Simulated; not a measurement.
# What GaI3 (model cell, started as ReO3 type) distorts into, part 3 of 3

Which phase does GaI3 (model cell, started as ReO3 type) fall into along its unstable mode, and how much energy does it gain?

DFT PBEsol, scalar-relativistic, plane waves, PAW.

So far. Step 5 (Energy along the mode, all amplitudes (two of the runs …): The lowest of the steps tried is the last one, at 0.6 Å, 45.6 meV/atom below the parent; the bottom of the well need not coincide with a step. Step 7 (The new phase in its own primitive cell): The largest force component left is 0.40 meV/Å and the pressure is 0.000 GPa, within the tolerances set. The cell now holds 60.30 Å³/atom. The relaxed cell has a = 8.352, c = 11.979 Å (conventional setting).

The structure was built from a prototype and need not be the compound's stable phase.

### 8. Modes of the new phase, k-mesh 6×6×6, occupations fixed

A relaxed structure may still be a saddle point, so its zone-centre modes are computed. The response to a homogeneous field gives the Born charges and the dielectric tensor, and its change with displacement the Raman tensors.

The input, input.yaml:

```yaml
crystal:
  lattice:
    - [4.1757810364, 2.4108883054, 3.9929295847]
    - [-4.1757810364, 2.4108883054, 3.9929295847]
    - [0.0, -4.8217766109, 3.9929295847]
  atoms:
    - { symbol: Ga, position: [0.1325445491, 0.1325445491, 0.1325445491] }
    - { symbol: I, position: [0.9613948243, 0.9613948243, 0.4726050405] }
    - { symbol: I, position: [0.4726050405, 0.9613948243, 0.9613948243] }
    - { symbol: I, position: [0.9613948243, 0.4726050405, 0.9613948243] }
kpoints:
  mp_grid: { grid: [6, 6, 6] }
hamiltonian:
  xc: pbesol
scf:
  occupations: { method: fixed }
output:
  eigenvalues: true
phonons:
  method: dfpt
  dielectric: true
  rigid_motions: translations
  raman: true
```

Run with:

```bash
> dft run input.yaml --threads 4 --pin off --max-ram 7168MiB --backend cpu --events-out ev --progress --plain --runs-dir out
```

Numbers of over 12 decimals in the logs are rounded to 6 here.

The program printed:

```text
Engine: dft, aarch64-unknown-linux-gnu
Pseudopotentials: kind: paw
Pseudopotential: Ga, paw, valence charge 13, recommended cutoff 420 eV (normal), Ga.paw
Pseudopotential: I, paw, valence charge 17, recommended cutoff 420 eV (normal), I.paw
Functional definition: PBEsol
  exchange = pbesol_x
  correlation = pbesol_c
Crystal: 4 atoms, lattice volume = 241.189 Å³
Basis set: ecut = 420 eV, 4735 PW (Γ), exchange–correlation on 90×90×90 points (8 copies of the dense FFT grid, shifted against one another)
Bands: 39, of which v1, the nominal top of the filled ones, is band 32 counted from 1 (31 counted from 0)
Symmetry: 6 space group operations
k-points: 112 of 216 (irreducible under 1 space group operation, time reversal used)
Non-local potential: Ga, projectors of the file, l = 0: 2, l = 1: 2, l = 2: 3, l = 3: 1
Non-local potential: I, projectors of the file, l = 0: 2, l = 1: 2, l = 2: 2, l = 3: 2
PAW form: soft (Blöchl's): semilocal exchange-correlation on the pseudo side does not see the compensation charge
PAW frozen core: Ga, regenerated for the run's functional, and the local potential with it (the file was generated under x = pbe(κ = 0.804, μ = 0.219515), c = pbe(β = 0.066725))
PAW frozen core: I, regenerated for the run's functional, and the local potential with it (the file was generated under x = pbe(κ = 0.804, μ = 0.219515), c = pbe(β = 0.066725))
PAW one-centre angular grid: Ga, 590 points (default); XC on 64 Gauss nodes
PAW one-centre angular grid: I, 590 points (default); XC on 64 Gauss nodes
Initial density: superposition of atomic densities (neutral atoms: chi_scale 0, normalization atom), corrected by the library's trained network
Initial wavefunctions: pseudopotential atomic-orbital guess
Functional: x = pbesol(κ = 0.804, μ = 0.123457), c = pbesol(β = 0.046)
SCF iter   1: F=—  HF=-26041.309601 eV  |F-HF|=—  |Δ(HF+E_count)|=         —  Δρ=1.49e-3  dr2=5.01e-3  ethr=1.77e-3  ⟨swp⟩=5.8  Hψ=15908  notcnv=0  defer=550
preconditioner: auto → Resta (q_TF=auto, 2.187 Å⁻¹)  ε∞=2.2  [insulator: Δε(μ)=1.676 eV  Ē_g=12.720 eV  n_scr=44 (ndim 8)  ℏωp=13.9 eV  f_vac=0.354  ε∞_Penn≈2.2  vacuum switching on, ρ_ref=1.2e-2 e/Å³]
SCF iter   2: F=—  HF=-26041.309624 eV  |F-HF|=—  |Δ(HF+E_count)|=   2.30e-5  Δρ=7.97e-4  dr2=1.70e-3  ethr=7.83e-6  ⟨swp⟩=3.0  Hψ=7609  notcnv=0  defer=560
SCF iter   3: F=—  HF=-26041.310072 eV  |F-HF|=—  |Δ(HF+E_count)|=   4.47e-4  Δρ=3.57e-4  dr2=3.23e-4  ethr=2.66e-6  ⟨swp⟩=3.0  Hψ=6430  notcnv=0  defer=560
SCF iter   4: F=—  HF=-26041.310176 eV  |F-HF|=—  |Δ(HF+E_count)|=   1.04e-4  Δρ=9.80e-5  dr2=4.80e-5  ethr=5.04e-7  ⟨swp⟩=2.0  Hψ=6287  notcnv=0  defer=560
SCF iter   5: F=—  HF=-26041.310199 eV  |F-HF|=—  |Δ(HF+E_count)|=   2.30e-5  Δρ=5.53e-5  dr2=7.84e-6  ethr=7.50e-8  ⟨swp⟩=3.3  Hψ=9078  notcnv=0  defer=560
SCF iter   6: F=—  HF=-26041.310195 eV  |F-HF|=—  |Δ(HF+E_count)|=   3.60e-6  Δρ=1.39e-5  dr2=7.04e-7  ethr=1.23e-8  ⟨swp⟩=2.0  Hψ=6063  notcnv=0  defer=560
SCF iter   7: F=—  HF=-26041.310175 eV  |F-HF|=—  |Δ(HF+E_count)|=   1.99e-5  Δρ=3.21e-6  dr2=3.27e-8  ethr=1.10e-9  ⟨swp⟩=2.0  Hψ=6174  notcnv=0  defer=560
SCF iter   8: F=—  HF=-26041.310175 eV  |F-HF|=—  |Δ(HF+E_count)|=   2.26e-8  Δρ=9.34e-7  dr2=4.07e-9  ethr=5.12e-11  ⟨swp⟩=2.0  Hψ=7744  notcnv=0  defer=560
SCF iter   9: F=—  HF=-26041.310175 eV  |F-HF|=—  |Δ(HF+E_count)|=   2.87e-9  Δρ=2.22e-7  dr2=2.01e-10  ethr=6.36e-12  ⟨swp⟩=3.0  Hψ=8081  notcnv=0  defer=560
SCF iter  10: F=-26041.310175 eV  HF=-26041.310175 eV  |F-HF|=1.09e-11  |Δ(HF+E_count)|=  1.42e-10  Δρ=6.14e-8  dr2=9.08e-12  ethr=1.00e-12  ⟨swp⟩=18.5  Hψ=31078  notcnv=0
SCF 1 converged in 10 iterations: F = -26041.310175 eV  dr2 = 9.08e-12
[...]
NSCF: frozen V_eff on 6 k-points
DFPT response loops at Γ: preconditioner auto → none (the input reference at scf.mixing.eps_inf says where Resta's filter doesn't serve); β = 0.50; Broyden in place of MSR1
── the response to a field inside a basis, on 6×6×6 k-points: an SCF that follows is theirs, and a resumed run solves both again ──
Bands: 33, of which v1, the nominal top of the filled ones, is band 32 counted from 1 (31 counted from 0)
k-points: 28 of 216 (time reversal used)
[...]
Eigensolver: Dense (28 Hₖ)
[...]
SCF 1 converged in 7 iterations: F = -26041.282541 eV  dr2 = 1.40e-11
[...]
DFPT response loops at Γ: mixed as the last ones told, above
DFPT response loops at Γ: mixed as the last ones told, above
```

Wall time 16 min (4 threads of Arm Neoverse V2, shared host); peak memory 4.1 GiB.

The run was cut off at the time limit after its SCF cycle had converged; no result of it is taken.

The program's message: “Warning: RAYON”

### 9. What came out

| Property | Result |
| --- | --- |
| unstable mode of the parent | q = (0, 0, 0), 58i cm⁻¹ |
| depth at the lowest point sampled | 45.6 meV/atom |
| largest atomic shift at that point | 0.6 Å |
| space group reached (within 0.01 Å) | R3m |
| energy gained over the parent (first relaxation, on the mesh of the frozen mode) | 189 meV/atom |
| volume per atom, phase reached | 60.3 Å³ |
| gap on the k-mesh, phase reached | 1.69 eV |

In words: Along this mode the structure falls into R3m, 189 meV/atom below the parent. At the parent's cell the well is 45.59 meV/atom deep on the steps tried, with its lowest point at a shift of 0.6 Å. That is the last step tried, so the steps alone don't bracket the bottom of the well. Relaxing atoms and cell changes the gain by +143.01 meV/atom against the lowest step (energies at zero smearing). Most of the total comes from this relaxation. The modes of the phase reached were not computed on this path. Of the 2 patterns followed to their end from this parent, this one reaches the lowest energy. Each path keeps the symmetry of its pattern, so a lower phase may lie along a pattern not tried. With no gap, or one that is small against the smearing, the frequencies hang on the k mesh and the smearing, most of all near Kohn anomalies. Spin-orbit coupling is left out, which can matter for the heavy elements here. The starting cell was built on a prototype and not taken from a measurement, so the phase need not exist.

[Logs are printed without paths, hosts, clocks, repeated set-up lines and the standing remarks that a program may print on its own settings, such as how far it seeks lower states.]

[Hosts, paths, dates, database ids (printed as entryN), source tags and the programs' standing remarks are cut or masked in the printed files.]
